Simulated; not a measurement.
# Electroresistance of Ru/BeO/Pt, part 2 of 3

Wanted: the change of resistance of Ru/BeO/Pt with the barrier's polarity. The lower electrode is Ru hcp(0001), the upper one Pt fcc(111); the barrier is BeO wurtzite(0001) (whole bilayers). In the first transport cell, after relaxation, the nearest pair of electrode and barrier is Ru–O at 2.14 Å, along the normal, at the lower face and Pt–Be at 2.40 Å, along the normal, at the upper one. All share a net of side 2.71 Å, which strains the lower electrode by -0.4 %, the upper one by -3.5 % and the barrier by +0.0 %, against typed lattice constants near PBE's. The first steps treat the bulk electrodes alone.

PBE DFT, plane waves, PAW files (the session's first sound run).

So far. Step 4 (Relaxing the interfaces, polarity O face on the lower …): The largest force component on a free atom ends at 0.016 eV/Å. The work functions of the outer faces are 4.96 and 5.76 eV. Step 5 (The open system: T(E), polarity O face on the lower …): At the Fermi level the transmission is 2.9e-5, as a zone mean for one spin on this coarse mesh. At the Fermi level the layers of this cell's barrier hold from 1.5e-4 to 0.043 states an eV and atom.

### Step 6. Conductance on a fine mesh, polarity O face on the lower electrode, gap between the electrodes 11.65 Å

The conductance needs T(E) within ten thermal energies of the Fermi level, on steps under 1.5 kT, and a finer mesh (36×36), since the current can rest on few wavevectors.

input.yaml reads:

```yaml
crystal:
  lattice:
    - [2.71, 0.0, 0.0]
    - [-1.355, 2.3469288443, 0.0]
    - [0.0, 0.0, 63.911234409]
  atoms:
    - { symbol: Ru, position: [0.33333333, 0.66666667, 0.1095269097] }
    - { symbol: Ru, position: [0.0, 0.0, 0.1432179767] }
    - { symbol: Ru, position: [0.33333333, 0.66666667, 0.1769090436] }
    - { symbol: Ru, position: [0.0, 0.0, 0.2106001106] }
    - { symbol: Ru, position: [0.33333333, 0.66666667, 0.2442911775] }
    - { symbol: Ru, position: [0.0, 0.0, 0.2779822445] }
    - { symbol: Ru, position: [0.33333333, 0.66666667, 0.3116733114] }
    - { symbol: Ru, position: [0.0, 0.0, 0.3453643784] }
[... 15 atom lines left out ...]
    - { symbol: Pt, position: [0.66666667, 0.33333333, 0.7781285308] }
    - { symbol: Pt, position: [0.0, 0.0, 0.8155767173] }
    - { symbol: Pt, position: [0.33333333, 0.66666667, 0.8530249038] }
    - { symbol: Pt, position: [0.66666667, 0.33333333, 0.8904730903] }
kpoints:
  mp_grid: { grid: [12, 12, 1] }
scf:
  occupations: { method: fermi_dirac, width: 0.1 }
  max_iter: 150
hamiltonian:
  xc: pbe
output:
  transmission:
    kmesh: [36, 36]
    e_range: [-0.26, 0.27]
    de: 0.0375
    leads: [[4, 6], [23, 24]]
```

Command:

```sh
$ dft run input.yaml --threads 4 --pin off --max-ram 12288MiB --backend cpu --events-out ev --progress --plain --runs-dir out
```

Wall time 4.1 min (4 threads of Arm Neoverse V2, shared host); peak memory 2.5 GiB.

This step gave:

```yaml
transmission_at_the_fermi_level_a_spin_zone_mean: 3.91e-5
channels_of_the_lower_lead: 1.344
channels_of_the_upper_lead: 1.185
ballistic_conductance_of_the_lower_lead: 1.64e15 S/m²
ballistic_conductance_of_the_upper_lead: 1.46e15 S/m²
junction_conductance: 4.82e10 S/m²
error_estimates_by_source_in_the_log_s_order: 9, 186.2, 54.4, 115.1, 4 %
resistance_area_product_beyond_the_leads: 20.73 Ω um²
```

One spin. Table of transmission, zone mean by energy, zero at the Fermi level:

```tsv
energy (eV)	transmission, zone mean
-0.260	5.8e-5
-0.223	4.2e-5
-0.185	4.1e-5
-0.147	4.3e-5
-0.110	4.0e-5
-0.072	3.6e-5
-0.035	3.6e-5
0.003	3.9e-5
0.040	4.2e-5
0.077	4.1e-5
0.115	5.6e-5
0.152	9.6e-5
0.190	2.4e-5
0.228	2.4e-5
0.265	2.1e-5
```

One spin. Open channels, zone mean against energy, zero at the Fermi level:

```tsv
energy (eV)	lower lead	upper lead
-0.260	1.43	1.74
-0.223	1.42	1.66
-0.185	1.48	1.64
-0.147	1.46	1.59
-0.110	1.43	1.46
-0.072	1.39	1.39
-0.035	1.35	1.28
0.003	1.34	1.19
0.040	1.31	1.12
0.077	1.32	1.04
0.115	1.40	1.03
0.152	1.37	1.01
0.190	1.34	0.977
0.228	1.33	0.972
0.265	1.32	0.944
```

Transmission over k1 and k2. At 0.0025 eV from the Fermi level; zeros and values more than six decades under the largest are shown at that floor.

log10 of the mean of each cell; the least values stand at a floor. Values, 12 rows by 16 columns:
```
-4.1 -4.1 -4.1 -5.3 -6.8 -5.7 -4.8 -3.9 -4.0 -4.5 -5.3 -5.8 -6.3 -5.9 -5.4 -4.7
-4.7 -4.1 -4.8 -5.2 -6.1 -6.4 -5.6 -5.0 -4.3 -4.2 -5.3 -5.8 -6.9 -7.7 -6.4 -5.7
-5.6 -5.5 -5.4 -4.6 -4.6 -4.5 -4.6 -4.7 -4.7 -5.0 -5.6 -5.7 -6.2 -6.9 -6.9 -6.1
-5.5 -8.6 -6.3 -4.5 -5.4 -5.3 -5.0 -5.0 -5.2 -4.7 -4.8 -7.4 -5.9 -5.5 -5.9 -5.7
-4.7 -5.1 -5.7 -4.5 -5.4 -4.7 -4.4 -4.5 -4.5 -4.9 -4.8 -4.6 -5.8 -5.1 -4.7 -5.0
-4.0 -3.9 -4.9 -4.7 -5.2 -4.8 -4.5 -2.9 -3.0 -4.0 -4.7 -5.2 -4.6 -4.5 -4.1 -4.0
-4.2 -4.2 -4.1 -5.0 -4.6 -5.2 -4.6 -3.7 -3.0 -3.7 -4.5 -5.2 -4.8 -4.8 -4.2 -4.1
-5.0 -5.1 -5.2 -5.4 -5.6 -4.6 -4.9 -4.8 -4.5 -4.5 -4.6 -5.2 -4.8 -4.6 -5.9 -5.4
-5.6 -6.1 -6.0 -5.6 -6.6 -7.0 -4.8 -4.8 -5.2 -5.3 -5.4 -5.4 -4.7 -4.8 -8.6 -6.2
-5.6 -6.6 -8.6 -7.0 -5.8 -5.4 -5.2 -5.0 -4.8 -4.6 -4.5 -4.6 -4.7 -5.2 -5.2 -5.3
-4.9 -5.9 -6.5 -7.3 -6.3 -5.7 -4.7 -4.0 -4.3 -4.3 -6.1 -8.6 -5.9 -4.4 -3.9 -4.2
-4.1 -4.7 -5.3 -5.7 -5.8 -5.6 -4.9 -4.1 -4.0 -4.4 -5.2 -5.7 -5.7 -5.2 -4.4 -4.0
```
Columns: k1 (b1) from -0.5 to 0.472; rows upwards: k2 (b2) from -0.5 to 0.472.

G = 4.8e10 S/m² (1/G = 20.7 Ω µm²). Apart from band edges and resonances, the largest error estimate is 115 %, from the leads' potential steps. For edges and narrow resonances that could lie between the energies solved the program puts 186 %, while dropping every other energy moves G by 9 %. In the worse lead the potential repeats within 49 meV, which the program flags as too much for a lead, so G carries that doubt. By hand, Landauer's formula with T at one energy: G = (e²/h) ΣT / A = 3.874e-5 S × 7.8e-5 / 6.360 Å² = 4.8e10 S/m², with T summed over both spins. The printed value averages T over the Fermi window and is 1.0 times this.

### Step 7. Relaxation, polarity Be face on the lower electrode

This step: PBE DFT, plane waves, PAW files.

System of this step: Ru/BeO/Pt. The cell holds 16 atoms: 4 Ru, 4 Be, 4 O and 4 Pt. Its edges and angles: a = 2.710 Å, b = 2.710 Å, c = 41.176 Å, α = 90.0°, β = 90.0°, γ = 120.0°. Vacuum lies along c.

The new interface needs a relaxation of its own, since bond lengths at the faces set the dipole and the overlap. A short slab in vacuum serves: only the barrier and the layers next to it are taken over, and later cells can add or drop layers in the barrier's middle. The dipole correction removes the field that unlike faces would set up across the vacuum.

input.yaml reads:

```yaml
crystal:
  lattice:
    - [2.71, 0.0, 0.0]
    - [-1.355, 2.3469288443, 0.0]
    - [0.0, 0.0, 41.17568952]
  atoms:
    - { symbol: Ru, position: [0.0, 0.0, 0.1942893997] }
    - { symbol: Ru, position: [0.33333333, 0.66666667, 0.2465173101] }
    - { symbol: Ru, position: [0.0, 0.0, 0.2987452204] }
    - { symbol: Ru, position: [0.33333333, 0.66666667, 0.3509731308] }
    - { symbol: Be, position: [0.33333333, 0.66666667, 0.4109599829] }
    - { symbol: O, position: [0.66666667, 0.33333333, 0.4241036608] }
    - { symbol: Be, position: [0.66666667, 0.33333333, 0.4643895678] }
    - { symbol: O, position: [0.33333333, 0.66666667, 0.4775332457] }
    - { symbol: Be, position: [0.33333333, 0.66666667, 0.5178191528] }
    - { symbol: O, position: [0.66666667, 0.33333333, 0.5309628307] }
    - { symbol: Be, position: [0.66666667, 0.33333333, 0.5712487377] }
    - { symbol: O, position: [0.33333333, 0.66666667, 0.5843924156] }
    - { symbol: Pt, position: [0.33333333, 0.66666667, 0.6346647978] }
    - { symbol: Pt, position: [0.66666667, 0.33333333, 0.6916800653] }
    - { symbol: Pt, position: [0.0, 0.0, 0.7486953328] }
    - { symbol: Pt, position: [0.33333333, 0.66666667, 0.8057106003] }
kpoints:
  mp_grid: { grid: [12, 12, 1] }
scf:
  occupations: { method: fermi_dirac, width: 0.1 }
  max_iter: 150
hamiltonian:
  xc: pbe
efield:
  axis: 3
  dipole_correction: true
relax:
  f_tol: 0.04
  max_steps: 90
output:
  forces: true
```

It took 57 s on 4 threads; peak memory 1.1 GiB.

Step by step:

```tsv
step	energy less that of the first step (eV)	largest force component (eV/Å)
1	0.0000	1.6972
2	-0.1101	0.6917
3	-0.1528	0.3853
4	-0.1689	0.4347
5	-0.1801	0.0662
6	-0.1804	0.0378
```

The run keeps the 6 symmetry operations that it works with, so distortions that break them were not tested.

The atoms that moved most (Å):

```tsv
atom	dx	dy	dz	length
Pt16	0.000	0.000	0.232	0.232
Ru4	0.000	0.000	-0.196	0.196
Pt15	0.000	0.000	0.180	0.180
Ru3	0.000	0.000	-0.156	0.156
Ru2	0.000	0.000	-0.151	0.151
Pt14	0.000	0.000	0.138	0.138
Pt13	0.000	0.000	0.107	0.107
Ru1	0.000	0.000	-0.091	0.091
```

Numbers from this step:

```yaml
free_energy: -76255.6092 eV
fermi_energy: 10.25 eV
work_function_upper_face: 5.817 eV
work_function_lower_face: 5.085 eV
dipole_moment: -0.02575 e·Å
dipole_field: -0.01779 V/Å
```

The largest force component on a free atom ends at 0.038 eV/Å. The work functions of the outer faces are 5.08 and 5.82 eV.

### Step 8. The open system: T(E), polarity Be face on the lower electrode, gap between the electrodes 11.98 Å

This step: PBE DFT, plane waves, PAW files; ballistic transmission by layer matching between semi-infinite leads.

System of this step: Ru/BeO/Pt. The cell holds 27 atoms: 11 Ru, 4 Be, 4 O and 8 Pt. Its edges and angles: a = 2.710 Å, b = 2.710 Å, c = 64.213 Å, α = 90.0°, β = 90.0°, γ = 120.0°. Regions: left electrode, 11 atoms (11 Ru); barrier, 8 atoms (4 Be and 4 O); right electrode, 8 atoms (8 Pt). Vacuum lies along c.

A wide window again for the changed junction, to set beside the first polarity.

input.yaml reads:

```yaml
crystal:
  lattice:
    - [2.71, 0.0, 0.0]
    - [-1.355, 2.3469288443, 0.0]
    - [0.0, 0.0, 64.2125009137]
  atoms:
    - { symbol: Ru, position: [0.33333333, 0.66666667, 0.1090130411] }
    - { symbol: Ru, position: [0.0, 0.0, 0.1425460393] }
    - { symbol: Ru, position: [0.33333333, 0.66666667, 0.1760790375] }
    - { symbol: Ru, position: [0.0, 0.0, 0.2096120357] }
    - { symbol: Ru, position: [0.33333333, 0.66666667, 0.2431450339] }
    - { symbol: Ru, position: [0.0, 0.0, 0.2766780321] }
    - { symbol: Ru, position: [0.33333333, 0.66666667, 0.3102110303] }
    - { symbol: Ru, position: [0.0, 0.0, 0.3437440285] }
[... 15 atom lines left out ...]
    - { symbol: Pt, position: [0.66666667, 0.33333333, 0.7791694876] }
    - { symbol: Pt, position: [0.0, 0.0, 0.8164419781] }
    - { symbol: Pt, position: [0.33333333, 0.66666667, 0.8537144685] }
    - { symbol: Pt, position: [0.66666667, 0.33333333, 0.8909869589] }
kpoints:
  mp_grid: { grid: [12, 12, 1] }
scf:
  occupations: { method: fermi_dirac, width: 0.1 }
  max_iter: 150
hamiltonian:
  xc: pbe
output:
  transmission:
    kmesh: [18, 18]
    e_range: [-2, 3]
    de: 0.1
    leads: [[4, 6], [23, 24]]
  dos: { projected: true, e_range: [-6, 5], de: 0.05 }
  write_potential: true
  write_density: true
  volumetric_format: npy
```

Wall time 2.8 min (4 threads); peak memory 3 GiB.

Numbers from this step:

| Quantity | Value |
| --- | --- |
| free energy | -167498.5314 eV |
| Fermi energy | 15.63 eV |
| transmission at the Fermi level (a spin, zone mean) | 2.12e-4 |
| channels of the lower lead | 1.414 |
| channels of the upper lead | 1.278 |
| potential step in the upper lead | 6.4 meV |

One spin. Table of transmission, zone mean by energy, zero at the Fermi level:

```tsv
energy (eV)	transmission, zone mean
-2.00	7.6e-4
-1.90	6.4e-4
-1.70	4.0e-4
-1.60	2.9e-4
-1.50	2.1e-4
-1.30	1.5e-4
-1.20	1.7e-4
-1.10	1.1e-4
-0.90	2.3e-4
-0.80	9.6e-5
-0.60	3.0e-4
-0.50	5.2e-4
-0.40	3.1e-4
-0.20	2.7e-4
-0.10	1.8e-4
0.00	2.1e-4
0.20	1.1e-4
0.30	9.1e-5
0.40	6.2e-5
0.60	2.6e-5
0.70	4.5e-5
0.80	3.9e-5
1.00	4.1e-5
1.10	3.4e-5
1.20	3.5e-5
1.40	4.7e-5
1.50	5.3e-5
1.60	5.7e-5
1.80	3.3e-5
1.90	3.7e-5
2.10	4.7e-5
2.20	4.7e-5
2.30	5.1e-5
2.50	4.7e-5
2.60	4.9e-5
2.70	5.6e-5
2.90	8.5e-5
3.00	7.9e-5
```

One spin. Open channels, zone mean against energy, zero at the Fermi level:

```tsv
energy (eV)	lower lead	upper lead
-2.00	1.46	1.90
-1.80	1.66	1.70
-1.50	1.73	1.60
-1.30	1.66	1.65
-1.00	1.47	1.68
-0.80	1.54	1.59
-0.60	1.60	1.63
-0.30	1.36	1.81
-0.10	1.41	1.43
0.00	1.41	1.28
0.10	1.43	1.02
0.40	1.43	0.759
0.60	1.45	0.593
0.90	1.75	0.602
1.10	1.83	0.694
1.30	1.94	0.694
1.60	1.61	0.676
1.80	1.11	0.694
2.00	0.574	0.704
2.30	0.648	0.796
2.50	0.630	0.796
2.80	0.759	0.759
3.00	0.759	0.778
```

Transmission over k1 and k2. At 0.0000 eV from the Fermi level; zeros and values more than six decades under the largest are shown at that floor.

log10 of the mean of each cell; the least values stand at a floor. Values, 12 rows by 16 columns:
```
-4.0 -3.8 -3.9 -4.4 -8.2 -8.2 -4.3 -4.1 -3.7 -4.0 -4.1 -4.9 -3.4 -3.6 -5.0 -4.0
-4.4 -4.0 -4.3 -5.0 -5.0 -5.8 -5.5 -4.7 -4.2 -4.3 -4.2 -4.7 -4.8 -5.2 -5.1 -4.7
-5.0 -8.2 -5.1 -4.4 -4.4 -4.8 -4.7 -4.5 -4.3 -4.6 -5.9 -5.5 -3.4 -3.6 -4.9 -3.2
-4.8 -8.2 -6.1 -5.0 -4.8 -4.1 -3.7 -3.7 -4.0 -4.7 -5.2 -6.5 -5.7 -4.8 -5.0 -5.0
-4.2 -4.1 -5.3 -4.8 -4.6 -3.7 -3.3 -2.6 -2.6 -3.5 -4.1 -4.8 -4.9 -4.3 -4.2 -3.9
-3.8 -3.8 -4.0 -4.5 -4.5 -3.9 -3.3 -2.2 -2.6 -2.4 -3.5 -4.2 -4.4 -4.7 -3.8 -3.8
-4.1 -3.9 -4.1 -4.6 -4.6 -4.7 -3.8 -3.4 -2.3 -2.4 -3.3 -3.8 -4.6 -4.6 -5.3 -4.0
-4.5 -4.3 -4.6 -4.6 -6.0 -5.4 -4.8 -4.0 -3.5 -3.4 -3.5 -3.9 -4.7 -5.2 -6.3 -4.5
-4.3 -3.5 -4.9 -3.8 -3.8 -5.9 -5.5 -4.5 -4.6 -4.6 -4.6 -4.8 -4.5 -4.6 -5.5 -8.2
-4.2 -3.5 -5.1 -3.8 -3.8 -4.8 -4.3 -4.8 -4.6 -4.6 -5.2 -5.0 -4.5 -4.7 -5.6 -4.2
-4.2 -4.3 -5.0 -3.8 -3.8 -5.1 -4.2 -4.0 -3.7 -4.4 -4.7 -8.2 -8.2 -4.7 -3.8 -3.8
-3.8 -4.0 -4.5 -3.8 -3.8 -4.8 -4.2 -4.0 -3.7 -4.0 -4.3 -4.9 -5.1 -4.5 -4.2 -3.9
```
Columns: k1 (b1) from -0.5 to 0.444; rows upwards: k2 (b2) from -0.5 to 0.444.

Open channels of the lower lead over k1 and k2. At 0.0000 eV from the Fermi level.

Values, 12 rows by 16 columns, each cell a mean:
```
2.41 3.00 2.33 0.56 0.00 0.00 0.52 2.15 3.00 2.56 1.00 1.00 1.00 1.00 1.00 1.00
1.07 1.67 1.44 0.85 0.67 0.67 0.67 0.96 1.67 1.52 1.00 1.00 1.00 1.00 1.00 1.00
0.89 0.00 0.33 1.44 2.00 2.00 2.00 2.00 1.93 1.11 0.22 0.30 0.85 1.00 1.00 1.00
0.89 0.00 0.33 1.44 2.00 2.00 2.00 2.00 2.00 1.93 1.33 0.37 0.19 0.78 1.00 1.00
1.67 1.37 0.56 1.44 2.00 2.00 2.00 2.30 2.30 2.00 2.00 1.70 0.78 0.78 1.52 1.67
3.00 2.85 1.89 1.44 2.00 2.00 2.00 2.89 2.96 2.52 2.00 2.00 1.81 1.22 2.56 3.00
2.33 2.33 1.89 0.85 1.22 1.89 2.00 2.00 2.67 2.52 2.00 2.00 2.00 1.33 0.74 2.15
1.00 1.00 1.00 0.56 0.19 1.00 1.85 2.00 2.00 2.00 2.00 2.00 2.00 1.33 0.22 0.30
1.00 1.00 1.00 1.00 0.63 0.11 0.52 1.56 2.00 2.00 2.00 2.00 2.00 1.33 0.22 0.00
1.00 1.00 1.00 1.00 1.00 0.78 0.67 0.96 1.33 1.33 1.33 1.33 1.33 1.11 0.74 0.67
1.59 1.00 1.00 1.00 1.00 1.00 1.00 2.78 2.85 1.37 0.22 0.00 0.00 0.67 2.56 3.00
2.93 2.04 1.00 1.00 1.00 1.00 1.00 2.78 3.00 2.56 0.89 0.67 0.67 0.89 1.52 2.85
```
Columns: k1 (b1) from -0.5 to 0.444; rows upwards: k2 (b2) from -0.5 to 0.444.

Open channels of the upper lead over k1 and k2. At 0.0000 eV from the Fermi level.

Ten even steps from '_' (0.00) to '@' (3.00):
```
******----@@----******--------------
--**@@**--------**@@**----**----**--
----****----------****--------__----
**------------------------**--------
**@@----------------------@@**--**--
------------------------------------
------------------------------------
******------------------------******
****@@**----------__----------**@@**
********------------------------****
------------------------------------
------------------------------------
**--**--**@@----------------------@@
**--------**------------------------
------__--------****----------****--
----**----**----**@@**--------**@@**
**--------------******----@@----****
****----****----******----****----**
```
Columns: k1 (b1) from -0.5 to 0.444; rows upwards: k2 (b2) from -0.5 to 0.444.

Projected DOS an atom over height of the atomic layer and energy from the Fermi level. Layers: Ru Ru Ru Ru Ru Ru Ru Ru Ru Ru Ru Be O Be O Be O BeO Pt Pt Pt Pt Pt Pt Pt Pt; projections on atoms miss part of the total, and the computed bands can run out at the top of the range; a column is the mean of 2 neighbouring layers, the last of those left over.

Ten even steps from '_' (0.00 states/eV) to '@' (2.01 states/eV), each cell a mean:
```
__________________________
__________________________
....____..________..______
..........________..______
..........________..____..
............______........
==++++++++::____________..
##%%%%%%%%--____________..
##++++++++::______........
**========--______**++++++
++========--______**####@@
++========--______******##
**++****++--______******%%
@@%%######**______******##
%%##%%####++______******##
##%%%%%%##--______##****##
==========::____--####%%%%
######**##--__..++##%%####
++++****++::..==**####%%##
**++++++**----==--******==
**######%%::==----++++++++
--********..==::::******##
```
Columns: height of the atomic layer (Å) from 8.08 to 56.0 (not evenly spaced); rows upwards: energy from the Fermi level (eV) from -6 to 5.

At the Fermi level the transmission is 2.1e-4, as a zone mean for one spin on this coarse mesh. At the Fermi level the layers of this cell's barrier hold from 2.0e-4 to 0.074 states an eV and atom. In the worse lead the potential repeats within 49 meV, which the program flags as too much for a lead, so G carries that doubt.

[end of part 2 of 3]

[Logs are printed without paths, hosts, clocks, repeated set-up lines and the standing remarks that a program may print on its own settings, such as how far it seeks lower states.]

[Hosts, paths, dates, database ids (printed as entryN), source tags and the programs' standing remarks are cut or masked in the printed files.]
